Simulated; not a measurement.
# Simulated STM of Au(110)-(2x1)-C, longbridge site, part 2 of 3

Aim: Tersoff-Hamann images and vacuum spectra of Au(110)-(2x1)-C, longbridge site.

Plane-wave DFT, PBE-D3(BJ), built-in PAW (the session's first sound run).

So far, work function, upper face (eV): step 2 (relaxation) 5.31.

### Step 3. Band densities for the images

This step: plane-wave DFT, PBE-D3(BJ), built-in PAW; Tersoff-Hamann images.

In the Tersoff-Hamann model the current follows the density of the states between the Fermi level and the bias, at the tip's place. That density is a faint tail, so the mesh is dense, empty bands are added and converged tightly, and narrow windows give the spectrum.

File input.yaml:

```yaml
crystal:
  lattice:
    - [4.08, 0.0, 0.0]
    - [0.0, 5.7699913345, 0.0]
    - [0.0, 0.0, 23.4859354664]
  atoms:
    - { symbol: Au, position: [0.0, 0.0, 0.3619187327] }
    - { symbol: Au, position: [0.0, 0.5, 0.3619187327] }
    - { symbol: Au, position: [0.5, 0.25, 0.4233383783] }
    - { symbol: Au, position: [0.5, 0.75, 0.4233383783] }
    - { symbol: Au, position: [0.0, 0.0, 0.4887198108] }
    - { symbol: Au, position: [0.0, 0.5, 0.4857541305] }
    - { symbol: Au, position: [0.5, 0.2506524599, 0.5528995595] }
    - { symbol: Au, position: [0.5, 0.7493475401, 0.5528995595] }
    - { symbol: Au, position: [0.0, 0.0, 0.6287776579] }
    - { symbol: Au, position: [0.0, 0.5, 0.6098604982] }
    - { symbol: C, position: [0.5, 0.0, 0.6233919137] }
kpoints:
  mp_grid: { grid: [14, 10, 1] }
hamiltonian:
  xc: pbe
  dispersion: d3bj
scf:
  occupations: { method: fermi_dirac, width: 0.05 }
  convergence: { dr2_threshold: 1.0e-09 }
  n_extra_bands: 23
efield:
  axis: 3
  dipole_correction: true
  ramp_position: 0.97
  ramp_width: 0.06
output:
  band_densities:
    - { e_range: [-0.05, 0] }
    - { e_range: [-0.4, 0] }
    - { e_range: [-1.2, 0] }
    - { e_range: [0, 0.05] }
    - { e_range: [0, 0.4] }
    - { e_range: [0, 1.2] }
    - { e_range: [-2.0, -1.8] }
    - { e_range: [-1.8, -1.6] }
    - { e_range: [-1.6, -1.4] }
    - { e_range: [-1.4, -1.2] }
    - { e_range: [-1.2, -1.0] }
    - { e_range: [-1.0, -0.8] }
    - { e_range: [-0.8, -0.6] }
    - { e_range: [-0.6, -0.4] }
    - { e_range: [-0.4, -0.2] }
    - { e_range: [-0.2, 0.0] }
    - { e_range: [0.0, 0.2] }
    - { e_range: [0.2, 0.4] }
    - { e_range: [0.4, 0.6] }
    - { e_range: [0.6, 0.8] }
    - { e_range: [0.8, 1.0] }
    - { e_range: [1.0, 1.2] }
    - { e_range: [1.2, 1.4] }
    - { e_range: [1.4, 1.6] }
    - { e_range: [1.6, 1.8] }
    - { e_range: [1.8, 2.0] }
  band_residual_tolerance: 0.0001
  dos: { projected: true, e_range: [-5, 4] }
  write_potential: true
  write_density: true
  volumetric_format: npy
```

Launch:

```
$ dft run input.yaml --threads 4 --pin off --max-ram 6144MiB --backend cpu --events-out ev --progress --plain --runs-dir out
```

Numbers of over 12 decimals in the logs are rounded to 6 here.

Log:

```text
[...]
Crystal: 11 atoms, lattice volume = 552.896 Å³
Basis set: ecut = 420 eV, 10841 PW (Γ)
Bands: 120, of which v1, the nominal top of the filled ones, is band 97 counted from 1 (96 counted from 0)
Symmetry: 4 space group operations
[...]
k-points: 48 of 140
[...]
SCF iter   1: F=—  HF=-131743.102878 eV  |F-HF|=—  |Δ(HF+E_count)|=         —  Δρ=2.80e-3  dr2=2.61e-1  ethr=1.77e-3  p=-0.034 e·Å  D=-1.10e-2 V/Å  ΔV_dip=0.26 eV  dr2_dipole=9.84e-4  V_vac-E_F(+/−)=4.96/4.71 eV  ⟨swp⟩=7.3  Hψ=23813  notcnv=0  defer=324
[...]
SCF iter  10: F=-131743.104654 eV  HF=-131743.104654 eV  |F-HF|=1.08e-9  |Δ(HF+E_count)|=   1.40e-8  Δρ=1.96e-7  dr2=2.60e-10  ethr=1.00e-12  p=-0.038 e·Å  D=-1.23e-2 V/Å  ΔV_dip=0.29 eV  dr2_dipole=4.93e-12  V_vac-E_F(+/−)=5.35/5.06 eV  ⟨swp⟩=22.6  Hψ=28365  notcnv=0
SCF 1 converged in 10 iterations: F = -131743.104654 eV  dr2 = 2.60e-10
[...]
WARN: The output density's exchange-correlation potential varies sharply where the density is thin. Do not read a vacuum level from v_tot or v_xc, or from such a field of the output density. On a cell that repeats whose density bears no net charge and no dipole along the vacuum's axis use v_es (v_loc + v_h of the components); under efield.dipole_correction with no amplitude use v_es + v_field, which holds any externa [...]
SCF converged after 10 iterations
Free energy (F): -131743.104654 eV
[...]
Internal energy: -131743.072959 eV  (E = F + TS)
E sigma→0 (E₀):  -131743.088806 eV
Entropy (-TS):   -0.031694 eV (-2.881 meV/atom)
Fermi energy:    2.919127 eV
Dipole field:    D = -0.012283 V/Å  (p = -0.037531 e·Å, saw-weighted, corrected)
Work function:   Φ+ = 5.3476 eV   Φ− = 5.0591 eV
[...]
--- Band table (eV; the first three rows and the last of 48) ---
  k-point 0: bands = [... 93 lower, 1.8733, 1.8784, 1.9714, 2.4847, 3.0446, 3.4267, 4.1275, 4.2516, ... 19 higher]
  k-point 1: bands = [... 93 lower, 1.5687, 1.9128, 1.9904, 2.3716, 2.7420, 3.6226, 4.1829, 4.5035, ... 19 higher]
  k-point 2: bands = [... 93 lower, 1.2535, 1.6239, 1.9774, 2.0802, 2.6971, 3.6705, 4.3121, 5.2819, ... 19 higher]
  k-point 47: bands = [... 93 lower, 1.6790, 1.9166, 2.0961, 2.5439, 2.5674, 3.5219, 3.7824, 4.1600, ... 19 higher]
--- Band densities, each state counted as filled ---
  window                                       electrons  max residual (eV)  cut levels
  e_range: [-0.05, 0]                           0.285714             3.5e-6           0
  e_range: [-0.4, 0]                            1.542857             3.5e-6           0
  e_range: [-1.2, 0]                            5.071429             3.5e-6           0
  e_range: [0, 0.05]                            0.085714             3.5e-6           0
  e_range: [0, 0.4]                             1.514286             3.0e-5           0
  e_range: [0, 1.2]                             4.242857             3.3e-5           0
  e_range: [-2, -1.8]                           4.814286             2.0e-6           0
  e_range: [-1.8, -1.6]                         2.828571             1.9e-6           0
  e_range: [-1.6, -1.4]                         0.900000             1.7e-6           0
  e_range: [-1.4, -1.2]                         0.728571             1.5e-6           0
  e_range: [-1.2, -1]                           0.914286             1.8e-6           0
  e_range: [-1, -0.8]                           1.028571             2.4e-6           0
  e_range: [-0.8, -0.6]                         0.800000             1.4e-6           0
  e_range: [-0.6, -0.4]                         0.785714             1.5e-6           0
  e_range: [-0.4, -0.2]                         0.685714             1.2e-6           0
  e_range: [-0.2, 0]                            0.857143             3.5e-6           0
  e_range: [0, 0.2]                             0.785714             3.0e-5           0
  e_range: [0.2, 0.4]                           0.728571             2.6e-5           0
  e_range: [0.4, 0.6]                           0.600000             2.6e-5           0
  e_range: [0.6, 0.8]                           0.714286             3.3e-5           0
  e_range: [0.8, 1]                             0.614286             2.1e-5           0
  e_range: [1, 1.2]                             0.800000             1.9e-5           0
  e_range: [1.2, 1.4]                           1.200000             2.8e-5           0
  e_range: [1.4, 1.6]                           0.685714             2.1e-5           0
  e_range: [1.6, 1.8]                           0.800000             2.3e-5           0
  e_range: [1.8, 2]                             1.000000             2.2e-5           0
```

Wall time 2.5 min (4 threads of Arm Neoverse V1, shared host); peak memory 3.6 GiB; 9.8 min of CPU time.

The column dr2 measures how far the density is from self-consistency, as an energy; F and HF (Harris–Foulkes) agree once it is small.

Numbers from this step:

```
energy at zero smearing        : -131743.0888 eV
work function, upper face      : 5.348 eV
work function, lower face      : 5.059 eV
dipole along the normal        : -0.03753 e·Å
decay constant at -0.05 V      : 1.385 Å⁻¹
decay constant at -0.4 V       : 1.272 Å⁻¹
decay constant at -1.2 V       : 1.317 Å⁻¹
decay constant at +0.05 V      : 1.341 Å⁻¹
decay constant at +0.4 V       : 1.281 Å⁻¹
decay constant at +1.2 V       : 1.216 Å⁻¹
step between the vacuum levels : 0.2885 eV
```

Tip height over the top atom over a1 and a2. Constant current at the density 3.648e-07 e/Å^3, sample bias +0.05 V.

Ten even steps from '_' (3.17 Å) to '@' (3.73 Å):
```
@@@@@@@@%%%%####**++==--....______....--==++**####%%%%@@@@@@
@@@@@@@@%%%%##****++==--::....__....::--==++****##%%%%@@@@@@
@@@@@@%%%%%%##****++==--::::......::::--==++****##%%%%%%@@@@
%%%%%%%%%%####**++++==----::::::::::----==++++**####%%%%%%%%
%%%%########****++++====--------------====++++****########%%
######********++++++======----------======++++++********####
********++++++++++==========================++++++++++******
++++++++++++++==================================++++++++++++
============================================================
============================================================
============================================================
++++++++++++++==================================++++++++++++
********++++++++++==========================++++++++++******
######********++++++======----------======++++++********####
%%%%########****++++====--------------====++++****########%%
%%%%%%%%%%####**++++==----::::::::::----==++++**####%%%%%%%%
@@@@@@%%%%%%##****++==--::::......::::--==++****##%%%%%%@@@@
@@@@@@@@%%%%##****++==--::....__....::--==++****##%%%%@@@@@@
@@@@@@@@%%%%####**++==--....______....--==++**####%%%%@@@@@@
@@@@@@@@@@%%####**++==::..__________..::==++**####%%@@@@@@@@
```
Columns: a1 from 0 to 0.967; rows upwards: a2 from 0 to 0.95.

Tip height over the top atom over a1 and a2. Constant current at the density 9.118e-06 e/Å^3, sample bias +0.4 V.

Values in Å, 12 rows by 16 columns, each cell a mean:
```
3.78 3.77 3.74 3.70 3.66 3.61 3.56 3.53 3.53 3.54 3.58 3.63 3.68 3.72 3.76 3.77
3.72 3.70 3.68 3.64 3.59 3.54 3.49 3.46 3.45 3.47 3.51 3.56 3.61 3.66 3.69 3.71
3.62 3.60 3.58 3.53 3.48 3.42 3.37 3.34 3.33 3.35 3.40 3.45 3.51 3.55 3.59 3.61
3.48 3.47 3.44 3.39 3.34 3.27 3.21 3.17 3.16 3.19 3.24 3.30 3.36 3.42 3.45 3.48
3.38 3.37 3.34 3.29 3.23 3.16 3.10 3.05 3.04 3.07 3.13 3.19 3.26 3.31 3.36 3.38
3.33 3.32 3.29 3.24 3.18 3.11 3.04 2.99 2.98 3.01 3.07 3.14 3.21 3.26 3.30 3.33
3.36 3.34 3.31 3.26 3.20 3.13 3.06 3.02 3.00 3.04 3.09 3.17 3.23 3.29 3.33 3.35
3.44 3.43 3.40 3.35 3.29 3.23 3.16 3.12 3.11 3.14 3.19 3.26 3.32 3.37 3.41 3.44
3.56 3.54 3.52 3.47 3.42 3.36 3.30 3.27 3.26 3.28 3.33 3.39 3.44 3.49 3.53 3.55
3.68 3.67 3.64 3.60 3.55 3.50 3.45 3.42 3.41 3.43 3.47 3.52 3.58 3.62 3.66 3.68
3.76 3.75 3.72 3.68 3.64 3.58 3.54 3.51 3.50 3.52 3.56 3.61 3.66 3.70 3.74 3.76
3.80 3.78 3.76 3.72 3.67 3.62 3.58 3.55 3.55 3.56 3.60 3.65 3.70 3.74 3.77 3.79
```
Columns: a1 from 0 to 0.967; rows upwards: a2 from 0 to 0.95.

Tip height over the top atom over a1 and a2. Constant current at the density 2.736e-05 e/Å^3, sample bias +1.2 V.

Ten even steps from '0' (3.15 Å) to '9' (3.73 Å):
```
999998887766655555666778889999
999988877666555555566677888999
888888776655544444555667788888
888777665554433333445556677788
777776655443322222334455667777
776666554332211111223345566667
666655544322110001122344555666
666655443321100000112334455666
666555443321100000112334455566
666555443221000000012234455566
666555443321100000112334455566
666655443321100000112334455666
666655544322110001122344555666
776666554332211111223345566667
777776655443322222334455667777
888777665554433333445556677788
888888776655544444555667788888
999988877666555555566677888999
999998887766655555666778889999
999999887776665556667778899999
```
Columns: a1 from 0 to 0.967; rows upwards: a2 from 0 to 0.95.

Tip height over the top atom over a1 and a2. Constant current at the density 3.324e-05 e/Å^3, sample bias -1.2 V.

Values in Å, 12 rows by 16 columns, each cell a mean:
```
3.78 3.77 3.75 3.71 3.67 3.63 3.59 3.56 3.55 3.57 3.61 3.65 3.69 3.73 3.76 3.78
3.71 3.70 3.68 3.64 3.60 3.55 3.51 3.48 3.48 3.49 3.53 3.57 3.62 3.66 3.69 3.70
3.59 3.58 3.56 3.52 3.48 3.43 3.39 3.36 3.35 3.37 3.41 3.46 3.50 3.54 3.57 3.59
3.43 3.42 3.40 3.36 3.32 3.27 3.22 3.19 3.18 3.20 3.24 3.29 3.34 3.38 3.41 3.43
3.31 3.30 3.28 3.24 3.20 3.14 3.10 3.07 3.06 3.08 3.12 3.17 3.22 3.26 3.29 3.31
3.26 3.24 3.22 3.18 3.14 3.09 3.04 3.00 3.00 3.02 3.06 3.11 3.16 3.20 3.23 3.25
3.28 3.27 3.25 3.21 3.16 3.11 3.06 3.03 3.02 3.05 3.09 3.14 3.19 3.23 3.26 3.28
3.38 3.37 3.35 3.31 3.27 3.22 3.17 3.14 3.13 3.15 3.19 3.24 3.29 3.33 3.36 3.38
3.52 3.51 3.49 3.45 3.41 3.36 3.32 3.29 3.28 3.30 3.34 3.38 3.43 3.47 3.50 3.52
3.67 3.66 3.64 3.60 3.56 3.51 3.47 3.44 3.44 3.45 3.49 3.54 3.58 3.62 3.65 3.67
3.76 3.75 3.73 3.69 3.65 3.61 3.56 3.54 3.53 3.55 3.58 3.63 3.67 3.71 3.74 3.75
3.80 3.79 3.77 3.73 3.69 3.65 3.61 3.58 3.57 3.59 3.63 3.67 3.71 3.75 3.78 3.79
```
Columns: a1 from 0 to 0.967; rows upwards: a2 from 0 to 0.95.

Density over a1 and a2. Constant height 3.5 Å over the top atom, sample bias -1.2 V.

Values in units of 1e-5 e/Å³, 12 rows by 16 columns, each cell a mean:
```
7.3 7.1 6.6 6.0 5.3 4.7 4.2 3.9 3.8 4.0 4.4 5.0 5.6 6.3 6.9 7.2
5.9 5.8 5.4 4.9 4.4 3.9 3.5 3.2 3.2 3.3 3.6 4.1 4.6 5.1 5.6 5.9
4.3 4.2 3.9 3.6 3.2 2.8 2.6 2.4 2.4 2.5 2.7 3.0 3.4 3.7 4.1 4.2
2.8 2.8 2.6 2.4 2.1 1.9 1.7 1.6 1.6 1.7 1.8 2.0 2.2 2.5 2.7 2.8
2.1 2.0 1.9 1.8 1.6 1.4 1.3 1.2 1.2 1.3 1.4 1.5 1.7 1.8 2.0 2.1
1.8 1.7 1.6 1.5 1.4 1.2 1.1 1.1 1.0 1.1 1.2 1.3 1.4 1.6 1.7 1.8
1.9 1.9 1.8 1.6 1.5 1.3 1.2 1.1 1.1 1.2 1.3 1.4 1.5 1.7 1.8 1.9
2.5 2.4 2.3 2.1 1.9 1.7 1.5 1.5 1.4 1.5 1.6 1.8 2.0 2.2 2.4 2.5
3.6 3.5 3.3 3.0 2.7 2.4 2.2 2.0 2.0 2.1 2.3 2.5 2.8 3.1 3.4 3.5
5.3 5.2 4.8 4.4 3.9 3.5 3.1 2.9 2.9 3.0 3.3 3.7 4.1 4.6 5.0 5.3
6.8 6.6 6.2 5.6 5.0 4.4 3.9 3.7 3.6 3.8 4.1 4.7 5.3 5.9 6.4 6.8
7.7 7.5 7.0 6.3 5.6 4.9 4.4 4.1 4.0 4.2 4.6 5.2 5.9 6.7 7.2 7.6
```
Columns: a1 from 0 to 0.967; rows upwards: a2 from 0 to 0.95.

Table of local density of states 4 A over the top atom by energy, zero at the Fermi level; values in e/(Å³ eV):

```
energy (eV)  mean over the cell  over C (atom 11)  over Au (atom 9)
      -1.90              2.5e-6            2.6e-6            5.0e-6
      -1.70              6.0e-6            7.4e-6            1.1e-5
      -1.50              4.5e-6            2.7e-6            8.8e-6
      -1.30              3.1e-6            1.9e-6            6.3e-6
      -1.10              4.9e-6            3.9e-6            1.1e-5
      -0.90              7.2e-6            1.0e-5            1.6e-5
      -0.70              7.3e-6            8.5e-6            1.7e-5
      -0.50              8.3e-6            1.0e-5            1.9e-5
      -0.30              7.0e-6            1.0e-5            1.4e-5
      -0.10              9.9e-6            1.2e-5            2.0e-5
      -0.03              3.9e-6            3.2e-6            9.3e-6
       0.03              1.9e-6            9.8e-7            3.4e-6
       0.10              9.0e-6            1.1e-5            2.0e-5
       0.30              3.7e-6            2.9e-6            6.9e-6
       0.50              6.0e-6            8.1e-6            1.1e-5
       0.70              5.1e-6            2.8e-6            8.0e-6
       0.90              8.5e-6            8.4e-6            1.2e-5
       1.10              8.2e-6            5.3e-6            9.4e-6
       1.30              1.4e-5            5.2e-6            1.2e-5
       1.50              1.2e-5            4.2e-6            4.9e-6
       1.70              2.7e-5            5.4e-6            1.2e-5
       1.90              2.4e-5            1.7e-5            2.1e-5
```

States from -1.2 to 0 eV. Planar mean of the window's density against height over the top atom:

```
height over the top atom (Å)  planar mean of the window's density (e/Å³)
                        1.50                                     0.00498
                        1.75                                     0.00278
                        2.00                                     0.00152
                        2.25                                      8.2e-4
                        2.50                                      4.4e-4
                        2.75                                      2.3e-4
                        3.00                                      1.2e-4
                        3.25                                      6.4e-5
                        3.50                                      3.3e-5
                        3.75                                      1.7e-5
                        4.00                                      8.9e-6
                        4.25                                      4.6e-6
                        4.50                                      2.4e-6
                        4.75                                      1.2e-6
                        5.00                                      6.3e-7
                        5.25                                      3.3e-7
                        5.50                                      1.7e-7
                        5.75                                      8.7e-8
                        6.00                                      4.5e-8
                        6.25                                      2.3e-8
                        6.50                                      1.2e-8
                        6.75                                      6.2e-9
                        7.00                                      3.2e-9
```

Projected DOS per atom over height of the atomic layer and energy from the Fermi level. Layers: Au2 Au2 Au2 Au2 Au2C from below.

Values in states/eV, 22 rows by 5 columns, each cell a mean:
```
0.15 0.16 0.25 0.24 0.13
0.09 0.14 0.22 0.15 0.16
0.13 0.12 0.12 0.14 0.18
0.15 0.19 0.16 0.16 0.20
0.17 0.15 0.16 0.15 0.19
0.25 0.26 0.19 0.24 0.34
0.30 0.29 0.23 0.26 0.58
0.25 0.19 0.20 0.23 0.34
0.25 0.26 0.24 0.21 0.33
0.31 0.25 0.24 0.23 0.37
0.32 0.27 0.30 0.26 0.39
0.34 0.27 0.32 0.33 0.48
0.35 0.25 0.33 0.38 0.53
1.16 0.73 0.74 0.45 0.48
3.81 2.75 2.25 1.10 0.94
3.37 1.94 1.82 1.80 1.71
3.00 2.13 2.11 1.91 2.41
2.95 1.89 2.22 1.65 2.05
2.21 1.66 2.07 1.23 1.14
2.83 2.07 2.61 2.11 1.95
1.81 2.20 1.82 1.92 1.39
1.69 3.05 2.15 2.80 1.61
```
Columns: height of the atomic layer (Å) from 8.5 to 14.6; rows upwards: energy from the Fermi level (eV) from -4.97 to 3.92.

Band density in the cb plane at fractional x = 0.500, with atoms of Au and C within 0.2 Å of it.

Values in units of 1e-3 Å⁻³, 8 rows by 16 columns, each cell a mean:
```
0.0 0.2 0.4 1.0 0.6 0.4 1.1 2.3 8.7 1.0 0.0 0.0 0.0 0.0 0.0 0.0
0.1 0.2 0.7 4.7 1.3 0.9 4.3 3.1 1.8 0.4 0.0 0.0 0.0 0.0 0.0 0.0
0.1 0.2 0.6 3.9 1.9 1.4 5.3 2.0 0.9 0.2 0.0 0.0 0.0 0.0 0.0 0.0
0.1 0.3 0.5 0.9 0.7 1.2 2.3 1.9 0.9 0.2 0.0 0.0 0.0 0.0 0.0 0.0
0.1 0.3 0.5 1.2 0.8 1.3 2.3 1.8 0.9 0.2 0.0 0.0 0.0 0.0 0.0 0.0
0.1 0.2 0.6 5.1 2.0 1.4 6.5 2.5 0.9 0.2 0.0 0.0 0.0 0.0 0.0 0.0
0.1 0.2 0.7 3.6 1.1 0.7 2.9 2.6 3.0 0.5 0.0 0.0 0.0 0.0 0.0 0.0
0.0 0.1 0.2 0.6 0.3 0.3 0.7 2.5 9.7 1.2 0.0 0.0 0.0 0.0 0.0 0.0
```
Columns run along c (16.0 Å, from fractional 0.28 to 0.96 of the cell), rows up along b (5.8 Å). Atoms in or near the plane, at fractional coordinates: Au at (0.42, 0.25), Au at (0.42, 0.75), Au at (0.55, 0.25), Au at (0.55, 0.75), C at (0.62, 0.00).

Band density in the cb plane at fractional x = 0.500, with atoms of Au and C within 0.2 Å of it.

Ten steps, logarithmic in the rise over the least value, from '0' (0.00 Å⁻³) to '9' (0.10 Å⁻³), each cell a mean:
```
01122222233322222334689997531000000000000000
01122223455432223455467775421000000000000000
00112223677533235688545544210000000000000000
00112233578643346788644332110000000000000000
00112233567643346776653321100000000000000000
00112233455543345665543221100000000000000000
00112223333332334444433221000000000000000000
00112223333332234444433221000000000000000000
00112233444433334554443221000000000000000000
00112233466543345776543221100000000000000000
00112233577643346787654322100000000000000000
00112224677543346788644443210000000000000000
01112223566532234577556664321000000000000000
01122222344332223344578886421000000000000000
01122222223322222234689997531000000000000000
```
Columns run along c (16.0 Å, from fractional 0.28 to 0.96 of the cell), rows up along b (5.8 Å). Atoms in or near the plane, at fractional coordinates: Au at (0.42, 0.25), Au at (0.42, 0.75), Au at (0.55, 0.25), Au at (0.55, 0.75), C at (0.62, 0.00).

Band density in the cb plane at fractional x = 0.500, with atoms of Au and C within 0.2 Å of it.

Ten steps, logarithmic in the rise over the least value, from '0' (0.00 Å⁻³) to '9' (0.34 Å⁻³), each cell a mean:
```
00112222333322223334579986421000000000000000
00112223455432224565467765321000000000000000
00112223577632235687545543210000000000000000
00112223577632346788633322100000000000000000
00112233577643345787533221100000000000000000
00112223455432334566432211000000000000000000
01122223333322233444332211000000000000000000
01122222333222233333332211000000000000000000
00112223344432234555432211000000000000000000
00112233566532345676533211000000000000000000
00112223577642346787633221100000000000000000
00112223577632345788634432210000000000000000
00112223566532234676456654310000000000000000
00112222344322223454578876421000000000000000
00112222222222222334589997421000000000000000
```
Columns run along c (16.0 Å, from fractional 0.28 to 0.96 of the cell), rows up along b (5.8 Å). Atoms in or near the plane, at fractional coordinates: Au at (0.42, 0.25), Au at (0.42, 0.75), Au at (0.55, 0.25), Au at (0.55, 0.75), C at (0.62, 0.00).

By hand: a state at energy E under a flat barrier decays with κ = 0.512 √(barrier in eV) Å⁻¹. For the window at +0.05 V the mean barrier is 5.35 − (+0.03) = 5.32 eV, so κ = 1.18 Å⁻¹ for states at the zone centre; the fit gives 1.34 Å⁻¹. It is larger, as for states with momentum along the surface, which decay faster.

Over the biases and setpoints the corrugation runs from 0.56 to 0.83 Å.

(Continued in part 3 of 3.)

[Logs are printed without paths, hosts, clocks, repeated set-up lines and the standing remarks that a program may print on its own settings, such as how far it seeks lower states.]

[Hosts, paths, dates, database ids (printed as entryN), source tags and the programs' standing remarks are cut or masked in the printed files.]
